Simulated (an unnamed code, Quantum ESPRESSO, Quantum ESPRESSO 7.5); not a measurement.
# 1T-PbBrI, 1 layer: simulated STM images

What would a tunnelling microscope show on 1T-PbBrI, 1 layer at either bias?

Method: plane-wave DFT, LDA, GBRV ultrasoft pseudopotentials (geometry and cross-check by the unnamed code with PAW datasets; geometry under PBE), in Quantum ESPRESSO 7.5.

**1. Set-up**

The cell holds 3 atoms: 1 I, 1 Pb and 1 Br. Its edges and angles: a = 4.142 Å, b = 4.142 Å, c = 18.488 Å, α = 90.0°, β = 90.0°, γ = 120.0°. It derives from PbBrI. Vacuum lies along c.

This sheet is a model structure: its symmetry is held, and its stability is not tested here.

**2. Geometry from the unnamed code**

The geometry comes first, from a plane-wave PAW code, so that the later runs on this slab share one structure.

Contents of input.yaml:

```yaml
crystal:
  lattice:
    - [4.142421, 0.0, 0.0]
    - [-2.0712105, 3.5874418192, 0.0]
    - [0.0, 0.0, 18.4878610294]
  atoms:
    - { symbol: I, position: [0.6666666667, 0.3333333333, 0.4327163639] }
    - { symbol: Pb, position: [0.0, 0.0, 0.5111615924] }
    - { symbol: Br, position: [0.3333333333, 0.6666666667, 0.5672836361] }
kpoints:
  mp_grid: { grid: [6, 6, 1] }
hamiltonian:
  xc: pbe
scf:
  occupations: { method: fermi_dirac, width: 0.05 }
  convergence: { dr2_threshold: 1.0e-08 }
relax:
  f_tol: 0.02
output:
  write_potential: true
  write_density: true
  volumetric_format: npy
```

Started as:

```bash
> dft run input.yaml --threads 2 --pin off --max-ram 4096MiB --backend cpu --events-out ev --progress --plain --runs-dir out
```

Numbers of over 12 decimals in the logs are rounded to 6 here.

Log:

```text
Engine: dft, aarch64-unknown-linux-gnu
Pseudopotentials: kind: paw
Pseudopotential: I, paw, valence charge 17, recommended cutoff 420 eV (normal), I.paw
Pseudopotential: Pb, paw, valence charge 14, recommended cutoff 420 eV (normal), Pb.paw
Pseudopotential: Br, paw, valence charge 7, recommended cutoff 420 eV (normal), Br.paw
Functional definition: PBE
  parameter kappa = 0.804
  parameter beta = 0.066725
  exchange = pbe_x(kappa = kappa, mu = beta*pi^2/3)
  correlation = pbe_c(beta = beta)
Crystal: 3 atoms, lattice volume = 274.742 Å³
Basis set: ecut = 420 eV, 5293 PW (Γ), exchange–correlation on 60×60×250 points (8 copies of the dense FFT grid, shifted against one another)
Bands: 23, of which v1, the nominal top of the filled ones, is band 19 counted from 1 (18 counted from 0)
Symmetry: 6 space group operations
Space group: P3m1 (ITA 156), of the structure as read, at distance tolerance 6.5e-5 Å
k-points: 7 of 36 (time reversal used)
Non-local potential: I, projectors of the file, l = 0: 2, l = 1: 2, l = 2: 2, l = 3: 2
Non-local potential: Pb, projectors of the file, l = 0: 2, l = 1: 2, l = 2: 2, l = 3: 2
Non-local potential: Br, projectors of the file, l = 0: 2, l = 1: 2, l = 2: 2
PAW form: soft (Blöchl's): semilocal exchange-correlation on the pseudo side does not see the compensation charge
PAW one-centre angular grid: I, 590 points (default); XC on 64 Gauss nodes
PAW one-centre angular grid: Pb, 590 points (default); XC on 64 Gauss nodes
PAW one-centre angular grid: Br, 110 points (default); XC on 64 Gauss nodes
Initial density: superposition of atomic densities (neutral atoms: chi_scale 0, normalization atom), corrected by the library's trained network
Initial wavefunctions: pseudopotential atomic-orbital guess
Functional: x = pbe(κ = 0.804, μ = 0.219515), c = pbe(β = 0.066725)
SCF iter   1: F=—  HF=-22201.338732 eV  |F-HF|=—  |Δ(HF+E_count)|=         —  Δρ=1.25e-3  dr2=9.20e-3  ethr=1.77e-3  ⟨swp⟩=11.0  Hψ=1096  notcnv=0
preconditioner: auto → Resta (q_TF=auto, 1.962 Å⁻¹)  ε∞=1.7  [insulator: Δε(μ)=1.390 eV  Ē_g=14.485 eV  σ=0.050 eV  W_gap=1.00  n_scr=40 (ndim 8)  ℏωp=11.9 eV  f_vac=0.671  D(μ)=0.00/eV (n_scr^D=0)  ε∞_Penn≈1.7  vacuum switching on, ρ_ref=1.5e-2 e/Å³]
SCF iter   2: F=—  HF=-22201.338241 eV  |F-HF|=—  |Δ(HF+E_count)|=   4.91e-4  Δρ=5.68e-4  dr2=1.20e-3  ethr=2.42e-5  ⟨swp⟩=3.1  Hψ=406  notcnv=0
SCF iter   3: F=—  HF=-22201.338658 eV  |F-HF|=—  |Δ(HF+E_count)|=   4.17e-4  Δρ=2.87e-4  dr2=3.10e-4  ethr=3.15e-6  ⟨swp⟩=3.0  Hψ=327  notcnv=0
SCF iter   4: F=—  HF=-22201.339062 eV  |F-HF|=—  |Δ(HF+E_count)|=   4.04e-4  Δρ=1.51e-4  dr2=4.37e-4  ethr=8.17e-7  ⟨swp⟩=3.4  Hψ=343  notcnv=0
SCF iter   5: F=—  HF=-22201.339025 eV  |F-HF|=—  |Δ(HF+E_count)|=   3.65e-5  Δρ=5.29e-5  dr2=5.70e-6  ethr=8.17e-7  ⟨swp⟩=2.1  Hψ=211  notcnv=0
SCF iter   6: F=—  HF=-22201.339017 eV  |F-HF|=—  |Δ(HF+E_count)|=   8.18e-6  Δρ=1.44e-5  dr2=7.66e-7  ethr=1.50e-8  ⟨swp⟩=2.1  Hψ=295  notcnv=0
SCF iter   7: F=—  HF=-22201.339018 eV  |F-HF|=—  |Δ(HF+E_count)|=   5.11e-7  Δρ=3.15e-6  dr2=2.68e-8  ethr=2.02e-9  ⟨swp⟩=2.0  Hψ=245  notcnv=0
SCF iter   8: F=-22201.339018 eV  HF=-22201.339018 eV  |F-HF|=1.33e-8  |Δ(HF+E_count)|=   1.63e-7  Δρ=8.00e-7  dr2=1.88e-9  ethr=2.63e-11  ⟨swp⟩=10.3  Hψ=1193  notcnv=0
SCF 1 converged in 8 iterations: F = -22201.339018 eV  dr2 = 1.88e-9
  greatest PAW one-centre occupation: 0.999 electrons in one spin orbital (limit 2), on the I atom at site 0 (counted from 0), in its partial waves of l = 2
relax step   1: F+E_penalty+E_count = -22201.33901787 eV  Δ(F+E_penalty+E_count) = +0.000e0 eV  max|allowed force component| = 5.028e0 eV/Å  Δτ_max = 0.0000 Å  (8 SCF iters, accepted)
Initial density: handed on by an earlier stage of this run
Initial wavefunctions: those handed on with the density
iter 1 solved again at ethr=9.04e-5 eV; its pass at ethr=3.10e-3 eV (dr2=3.43e-2 eV) is discarded
SCF iter   1: F=—  HF=-22202.884829 eV  |F-HF|=—  |Δ(HF+E_count)|=         —  Δρ=2.74e-3  dr2=3.46e-2  ethr=9.04e-5  ⟨swp⟩=1.4  Hψ=958  notcnv=0
preconditioner: auto → Resta (q_TF=auto, 1.962 Å⁻¹)  ε∞=1.7  [insulator: Δε(μ)=1.941 eV  Ē_g=14.149 eV  σ=0.050 eV  W_gap=1.00  n_scr=40 (ndim 8)  ℏωp=11.9 eV  f_vac=0.654  D(μ)=0.00/eV (n_scr^D=0)  ε∞_Penn≈1.7  vacuum switching on, ρ_ref=1.5e-2 e/Å³]
SCF iter   2: F=—  HF=-22202.877752 eV  |F-HF|=—  |Δ(HF+E_count)|=   7.08e-3  Δρ=1.41e-3  dr2=7.63e-3  ethr=9.04e-5  ⟨swp⟩=3.3  Hψ=256  notcnv=0
SCF iter   3: F=—  HF=-22202.877230 eV  |F-HF|=—  |Δ(HF+E_count)|=   5.21e-4  Δρ=7.54e-4  dr2=3.73e-3  ethr=2.01e-5  ⟨swp⟩=3.6  Hψ=286  notcnv=0
SCF iter   4: F=—  HF=-22202.876745 eV  |F-HF|=—  |Δ(HF+E_count)|=   4.86e-4  Δρ=3.62e-4  dr2=2.08e-4  ethr=9.82e-6  ⟨swp⟩=1.7  Hψ=187  notcnv=0
SCF iter   5: F=—  HF=-22202.876778 eV  |F-HF|=—  |Δ(HF+E_count)|=   3.29e-5  Δρ=8.61e-5  dr2=1.09e-5  ethr=5.49e-7  ⟨swp⟩=2.3  Hψ=246  notcnv=0
SCF iter   6: F=—  HF=-22202.876783 eV  |F-HF|=—  |Δ(HF+E_count)|=   5.50e-6  Δρ=1.74e-5  dr2=4.91e-7  ethr=2.86e-8  ⟨swp⟩=2.1  Hψ=241  notcnv=0
SCF iter   7: F=—  HF=-22202.876764 eV  |F-HF|=—  |Δ(HF+E_count)|=   1.93e-5  Δρ=2.55e-6  dr2=1.11e-8  ethr=1.29e-9  ⟨swp⟩=2.0  Hψ=227  notcnv=0
SCF iter   8: F=-22202.876764 eV  HF=-22202.876764 eV  |F-HF|=8.51e-10  |Δ(HF+E_count)|=   1.69e-8  Δρ=6.55e-7  dr2=9.98e-10  ethr=2.63e-11  ⟨swp⟩=9.0  Hψ=1116  notcnv=0
SCF 2 converged in 8 iterations: F = -22202.876764 eV  dr2 = 9.98e-10
relax step   2: F+E_penalty+E_count = -22202.87676369 eV  Δ(F+E_penalty+E_count) = -1.538e0 eV  max|allowed force component| = 3.535e0 eV/Å  Δτ_max = 0.1951 Å  (8 SCF iters, accepted)
SCF iter   1: F=—  HF=-22203.886077 eV  |F-HF|=—  |Δ(HF+E_count)|=         —  Δρ=2.72e-3  dr2=4.51e-2  ethr=8.41e-4  ⟨swp⟩=6.3  Hψ=737  notcnv=0
preconditioner: auto → Resta (q_TF=auto, 1.962 Å⁻¹)  ε∞=1.7  [insulator: Δε(μ)=2.484 eV  Ē_g=13.829 eV  σ=0.050 eV  W_gap=1.00  n_scr=40 (ndim 8)  ℏωp=11.9 eV  f_vac=0.638  D(μ)=0.00/eV (n_scr^D=0)  ε∞_Penn≈1.7  vacuum switching on, ρ_ref=1.4e-2 e/Å³]
SCF iter   2: F=—  HF=-22203.876275 eV  |F-HF|=—  |Δ(HF+E_count)|=   9.80e-3  Δρ=1.32e-3  dr2=4.99e-3  ethr=1.19e-4  ⟨swp⟩=3.0  Hψ=307  notcnv=0
SCF iter   3: F=—  HF=-22203.875866 eV  |F-HF|=—  |Δ(HF+E_count)|=   4.09e-4  Δρ=6.78e-4  dr2=2.11e-3  ethr=1.31e-5  ⟨swp⟩=2.4  Hψ=249  notcnv=0
SCF iter   4: F=—  HF=-22203.875693 eV  |F-HF|=—  |Δ(HF+E_count)|=   1.73e-4  Δρ=3.52e-4  dr2=5.91e-4  ethr=5.54e-6  ⟨swp⟩=2.1  Hψ=195  notcnv=0
SCF iter   5: F=—  HF=-22203.875643 eV  |F-HF|=—  |Δ(HF+E_count)|=   5.01e-5  Δρ=1.25e-4  dr2=4.26e-5  ethr=1.56e-6  ⟨swp⟩=1.6  Hψ=171  notcnv=0
SCF iter   6: F=—  HF=-22203.875654 eV  |F-HF|=—  |Δ(HF+E_count)|=   1.15e-5  Δρ=2.66e-5  dr2=1.39e-6  ethr=1.12e-7  ⟨swp⟩=2.0  Hψ=210  notcnv=0
SCF iter   7: F=—  HF=-22203.875633 eV  |F-HF|=—  |Δ(HF+E_count)|=   2.06e-5  Δρ=2.72e-6  dr2=3.05e-8  ethr=3.65e-9  ⟨swp⟩=2.0  Hψ=239  notcnv=0
SCF iter   8: F=-22203.875633 eV  HF=-22203.875633 eV  |F-HF|=1.68e-9  |Δ(HF+E_count)|=   1.60e-8  Δρ=7.91e-7  dr2=1.40e-9  ethr=2.63e-11  ⟨swp⟩=9.9  Hψ=1145  notcnv=0
SCF 3 converged in 8 iterations: F = -22203.875633 eV  dr2 = 1.40e-9
relax step   3: F+E_penalty+E_count = -22203.87563350 eV  Δ(F+E_penalty+E_count) = -9.989e-1 eV  max|allowed force component| = 2.241e0 eV/Å  Δτ_max = 0.1946 Å  (8 SCF iters, accepted)
[...]
relax step   4: F+E_penalty+E_count = -22204.46299394 eV  Δ(F+E_penalty+E_count) = -5.874e-1 eV  max|allowed force component| = 1.076e0 eV/Å  Δτ_max = 0.1950 Å  (8 SCF iters, accepted)
[...]
relax step   5: F+E_penalty+E_count = -22204.67185639 eV  Δ(F+E_penalty+E_count) = -2.089e-1 eV  max|allowed force component| = 5.957e-2 eV/Å  Δτ_max = 0.2000 Å  (9 SCF iters, accepted)
[...]
relax step   6: F+E_penalty+E_count = -22204.67220581 eV  Δ(F+E_penalty+E_count) = -3.494e-4 eV  max|allowed force component| = 2.728e-2 eV/Å  Δτ_max = 0.0067 Å  (6 SCF iters, accepted)
SCF iter   1: F=—  HF=-22204.672283 eV  |F-HF|=—  |Δ(HF+E_count)|=         —  Δρ=5.53e-5  dr2=1.07e-4  ethr=9.83e-7  ⟨swp⟩=2.0  Hψ=345  notcnv=0
preconditioner: auto → Resta (q_TF=auto, 1.962 Å⁻¹)  ε∞=1.8  [insulator: Δε(μ)=2.942 eV  Ē_g=13.209 eV  σ=0.050 eV  W_gap=1.00  n_scr=40 (ndim 8)  ℏωp=11.9 eV  f_vac=0.599  D(μ)=0.00/eV (n_scr^D=0)  ε∞_Penn≈1.8  vacuum switching on, ρ_ref=1.3e-2 e/Å³]
SCF iter   2: F=—  HF=-22204.672287 eV  |F-HF|=—  |Δ(HF+E_count)|=   3.27e-6  Δρ=7.14e-5  dr2=7.66e-5  ethr=2.83e-7  ⟨swp⟩=2.1  Hψ=294  notcnv=0
SCF iter   3: F=—  HF=-22204.672273 eV  |F-HF|=—  |Δ(HF+E_count)|=   1.41e-5  Δρ=1.78e-5  dr2=1.12e-6  ethr=2.02e-7  ⟨swp⟩=1.3  Hψ=166  notcnv=0
SCF iter   4: F=—  HF=-22204.672253 eV  |F-HF|=—  |Δ(HF+E_count)|=   1.97e-5  Δρ=6.51e-6  dr2=2.57e-7  ethr=2.95e-9  ⟨swp⟩=2.0  Hψ=224  notcnv=0
SCF iter   5: F=-22204.672253 eV  HF=-22204.672253 eV  |F-HF|=6.07e-9  |Δ(HF+E_count)|=   8.78e-9  Δρ=1.94e-6  dr2=8.56e-9  ethr=2.63e-11  ⟨swp⟩=8.6  Hψ=1182  notcnv=0
SCF 7 converged in 5 iterations: F = -22204.672253 eV  dr2 = 8.56e-9
relax step   7: F+E_penalty+E_count = -22204.67225287 eV  Δ(F+E_penalty+E_count) = -4.706e-5 eV  max|allowed force component| = 4.735e-3 eV/Å  Δτ_max = 0.0023 Å  (5 SCF iters, accepted)
NSCF: frozen V_eff on 7 k-points
the band table was solved once a step of the walk had ended and its energy, with any forces and stress, was formed, with the checks that follow a solve (976 applications of the Hamiltonian). They found nothing against the state; the energy, forces and stress were not computed again (output.eigenvalues in the input reference)
WARN: The output density's exchange-correlation potential varies sharply where the density is thin. Do not read a vacuum level from v_tot or v_xc, or from such a field of the output density. On a cell that repeats whose density bears no net charge and no dipole along the vacuum's axis use v_es (v_loc + v_h of the components); under efield.dipole_correction with no amplitude use v_es + v_field, which holds any externa [...]
SCF converged after 5 iterations
Free energy (F): -22204.672253 eV
Harris-Foulkes:  -22204.672253 eV  (|F-HF|=6.07e-9)
Internal energy: -22204.672253 eV  (E = F + TS)
E sigma→0 (E₀):  -22204.672253 eV
Fermi energy:    -0.416253 eV
--- Per-component energies (eV) ---
  E_band       = -752.338637
  E_kinetic    = 608.977802
  E_local      = -16617.590536  (includes V_loc(G=0)·N_el)
  E_nonlocal   = 329.256777
  E_hartree    = 8024.533064
  E_xc         = -613.649770
  E_vxc        = -364.696507  (∫ρ·V_xc dr)
  E_paw        = -17465.316042  (= ΣΔE_a)
  E_vpaw       = -757.349953  (= ΣTr[D̂ρ^β])
  E_aug_tail   = 0.000019  (compensation charges beyond the density's cutoff)
  E_ewald      = 3529.116433
  E_smearing   = -0.000000  (= −TS)
  E_closure    = 0.000000  (closes the sum)
  Σ components = -22204.672253   (vs F -22204.672253, Δ=0.00e0)
--- Forces (eV/Å), atoms counted from 1 ---
  atom   1  I     -0.00000000     0.00000000     0.00395522
  atom   2  Pb    -0.00000000     0.00000000    -0.00472191
  atom   3  Br     0.00000000    -0.00000000     0.00080612
  max |Σ_I F_I| component: 3.94e-5 eV/Å
--- Band table (eV; the first three rows and the last of 7) ---
  k-point 0: bands = [... 15 lower, -3.0599, -2.2430, -1.9542, -1.9542, 1.2348, 2.4405, 2.4405, 3.8799]
  k-point 1: bands = [... 15 lower, -3.2268, -2.9791, -2.1422, -1.9013, 1.5171, 2.1577, 2.5036, 4.2205]
  k-point 2: bands = [... 15 lower, -3.5444, -3.3421, -2.4454, -2.4175, 1.1128, 2.3702, 2.4402, 4.2118]
  k-point 6: bands = [... 15 lower, -4.5506, -3.4311, -3.2217, -2.4322, 1.3307, 1.5758, 2.8771, 6.3268]
--- Relaxed structure (7 steps of the walk, 7 accepted, 0 SCFs on fresh bases) ---
  F+E_penalty+E_count = -22204.67225287 eV   max|allowed force component| = 4.735e-3 eV/Å
  atoms:
    - { symbol: I, position: [0.666667, 0.333333, 0.392974] }
    - { symbol: Pb, position: [-7.8853003506677215e-19, 0, 0.508775] }
    - { symbol: Br, position: [0.333333, 0.666667, 0.609413] }
```

Elapsed: 11 s, on 2 threads of Arm Neoverse V2, shared host; peak memory 0.46 GiB; 22 s of CPU time.

Relaxation path:

```tsv
step	energy less that of the first step (eV)	largest force component (eV/Å)
1	0.0000	5.0278
2	-1.5377	3.5347
3	-2.5366	2.2409
4	-3.1240	1.0760
5	-3.3328	0.0596
6	-3.3332	0.0273
7	-3.3332	0.0047
```

The atoms that moved most (Å):

```tsv
atom	dx	dy	dz	length
Br3	0.000	0.000	0.779	0.779
I1	0.000	0.000	-0.735	0.735
Pb2	0.000	0.000	-0.044	0.044
```

The relaxed structure:

```xyz
3
Lattice="4.1424 0.0000 0.0000 -2.0712 3.5874 0.0000 0.0000 0.0000 18.4879" Properties=species:S:1:pos:R:3
I     2.0712    1.1958    7.2652
Pb    0.0000    0.0000    9.4062
Br    0.0000    2.3916   11.2667
```

The relaxation lowers the energy by 1111 meV an atom.

Read from the output:

| Property | Result |
| --- | --- |
| free energy | -22204.6723 eV |
| Fermi energy | -0.4163 eV |
| gap by band count | 2.941 eV |
| symmetry operations | 6 |

[end of part 1 of 4]

[Logs are printed without paths, hosts, clocks, repeated set-up lines and the standing remarks that a program may print on its own settings, such as how far it seeks lower states.]

[Hosts, paths, dates, database ids (printed as entryN), source tags and the programs' standing remarks are cut or masked in the printed files.]

[Maps of the electrostatic potential energy from the unnamed code leave out the sawtooth potential of an applied field or a dipole correction, so their vacuum need not be flat; planar profiles and work functions include it.]
